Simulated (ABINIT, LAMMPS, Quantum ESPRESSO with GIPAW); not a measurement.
# From 27Al NMR to local structure in Si8Al8O28

The model is an aluminosilicate glass of 44 atoms, Si8Al8O28, relaxed by DFT. Its 27Al parameters were calculated by GIPAW (PBE, shifts against aqueous Al3+), field gradients by PAW.

```tsv
line	δ_iso (ppm)	span on the shift scale (ppm)	|C_Q| (MHz)	η_Q
1	76.2	201.3	22.93	0.76
2	74.6	79.9	10.05	0.78
3	70.5	73.0	11.31	0.73
4	66.0	54.2	8.02	0.68
5	59.2	57.9	11.58	0.92
6	56.5	75.6	10.32	0.38
7	35.1	105.2	9.66	0.79
8	20.2	92.6	8.81	0.84
```

Which structural unit stands behind each line?

In the model: Al[4]: lines 1, 2, 3, 4, 5, 6; Al[5]: lines 7, 8. The classes stand apart in shift or in quadrupolar coupling.

```tsv
atom	surroundings	further	mean bond (Å)	bridge angle (°)	δ_iso (ppm)
Al15	Al[4]	next 2 Al, 3 Si (an anion bridges three) (a shared edge)	1.782	132	76.2
Al14	Al[4]	next 5 Al, 1 Si (an anion bridges three)	1.758	135	74.6
Al16	Al[4]	next 2 Al, 4 Si (an anion bridges three)	1.796	119	70.5
Al13	Al[4]	next 3 Al, 3 Si (an anion bridges three)	1.779	143	66.0
Al10	Al[4]	next 2 Al, 4 Si (an anion bridges three) (a shared edge)	1.785	180	59.2
Al12	Al[4]	next 4 Al, 2 Si (an anion bridges three) (a shared edge)	1.784	171	56.5
Al9	Al[5]	next 3 Al, 3 Si (an anion bridges three) (a shared edge)	1.904	145	35.1
Al11	Al[5]	next 3 Al, 4 Si (an anion bridges three) (a shared edge)	1.919	171	20.2
```

Higher coordination shields Al: the mean shift drops by 40 ppm for each further neighbour. Over the 6 sites of class Al[4], δ_iso falls with the mean bridging angle, by 0.29 ppm for each degree (correlation -0.86; few points, so a rough guide). The shares of structural units belong to this one small cell, cooled at 100 K/ps, and are not those of a real glass; strain and the lack of motion tend to raise C_Q of tetrahedral and modifier sites. In tests on quartz and corundum these datasets gave field gradients at O and Al 7 to 9 % below those of a second PAW code. The response used a single k-point, (¼, ¼, ¼). In tests on three oxide cells of about 25 atoms that left errors of 1 to 3.5 ppm on Si and Al, under 1 ppm on B, Li and H and 5 to 12 ppm on O (r.m.s., against a shifted 2×2×2 mesh); other nuclei were not tested. Spans missed by up to 10 ppm on Si and Al and by tens of ppm on O, so none are given for anions. The reference line of 27Al has a scatter of 4.9 ppm.

Measured cost of this study's runs, whether or not they are used above (PBE, Al2Si2O7, 44 atoms), all on 4 MPI ranks of Arm Neoverse V2, shared host:

| program | run | k-mesh | cutoff | wall time |
| --- | --- | --- | --- | --- |
| Quantum ESPRESSO's pw.x | SCF | 1×1×1 | 50 Ry | 3.7 min |
| Quantum ESPRESSO's gipaw.x | NMR shieldings | 1×1×1 | 50 Ry | 22 min |

Each time is that of one step. Some steps read the files of earlier runs, which need not all be listed here.

[Logs are printed without paths, hosts, clocks, repeated set-up lines and the standing remarks that a program may print on its own settings, such as how far it seeks lower states.]

[Hosts, paths, dates, database ids (printed as entryN), source tags and the programs' standing remarks are cut or masked in the printed files.]

[Where a shifted k mesh is named, it is that of the shielding runs; field gradients and relaxations by the unnamed code can have run on the unshifted mesh.]

[This study's Quantum ESPRESSO runs used a patched development version (8.0dev).]
